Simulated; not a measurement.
## Y2CF2 monolayer: heat capacity C_V against temperature, fitted and tested on a withheld row

System: Y2CF2 monolayer, 1 C, 2 Y and 2 F in the cell. Cell as run: a = 3.534, b = 3.534, c = 33.200 Å, angles 90.0, 90.0, 120.0°, 5 atoms. From the study “Lattice dynamics of Y2CF2 monolayer”.

Method: DFT PBEsol, scalar-relativistic, plane waves, PAW; PAW set soft_1. Settings shared by all rows: cutoff 420 eV, 12×12×1 k-mesh, 6×6×1 q-mesh, fixed occupations, PAW set soft 1. Values taken over the cell's volume include its vacuum. The program's warnings: metallic iterate, phonon interpolation lacks quadrupole term and symmetry narrowed by fft grid. Without the field, the optical modes at Γ span 124 to 611 cm⁻¹. In a sheet or slab the interpolated bending branch near Γ is rough, since the rotational sum rule isn't imposed. The starting cell was built on a prototype and not taken from a measurement. These are harmonic frequencies at zero temperature: anharmonic shifts, linewidths and thermal expansion are left out.

Harmonic thermodynamic functions per atom, from the density of states. Interpolated from a 6×6×1 q mesh.

The table, with one value held back:

```tsv
temperature (K)	heat capacity C_V (J/mol-atom/K)
0	0.00
100	10.38
200	18.38
300	21.45
400	22.83
500	?
600	23.94
700	24.20
800	24.36
900	24.48
1000	24.57
```

Q: What heat capacity C_V should the row at temperature = 500 K hold? Fit a suitable law to the other rows.

**Law.** At high temperature the harmonic heat capacity approaches 3R as C_V = 3R (1 − Θ²/20T² + b/T⁴), a parabola in 1/T², with Θ the second-moment Debye temperature. Only rows above 0.85 × 3R are used. In symbols, C_V = c0 + c1 w + c2 w², w = 10⁴/T², with heat capacity C_V in J/mol-atom/K.

**Fit.** Least squares on 7 rows gives c0 = 24.9242, c1 = -36.5372 and c2 = 47.4955.

```tsv
temperature (K)	w	computed	fit	computed − fit
300	0.11111	21.45	21.451	-0.001
400	0.0625	22.83	22.826	0.004
600	0.027778	23.94	23.946	-0.006
700	0.020408	24.20	24.198	0.002
800	0.015625	24.36	24.365	-0.005
900	0.012346	24.48	24.480	0.000
1000	0.01	24.57	24.564	0.006
```

The intercept, 24.92, stands against 3R = 24.94 J/(mol K). From the linear term, Θ = √(−20 × 10⁴ c1 / c0) = 541 K.

**Prediction.** At temperature = 500 K, w = 0.04, so the law predicts 23.539 J/mol-atom/K. The computed value is 23.54 J/mol-atom/K, within one unit of its last digit of the prediction. The row lies between fitted rows, so this is an interpolation. The miss is of the size of the rounding of the printed values.

Measured cost: 30 min on 4 threads of Arm Neoverse V1, shared host (DFPT phonons, PBEsol, Y2CF2, 5 atoms, k-mesh 12×12×1, cutoff 420 eV, q-mesh 6×6×1).

[Logs are printed without paths, hosts, clocks, repeated set-up lines and the standing remarks that a program may print on its own settings, such as how far it seeks lower states.]

[Hosts, paths, dates, database ids (printed as entryN), source tags and the programs' standing remarks are cut or masked in the printed files.]
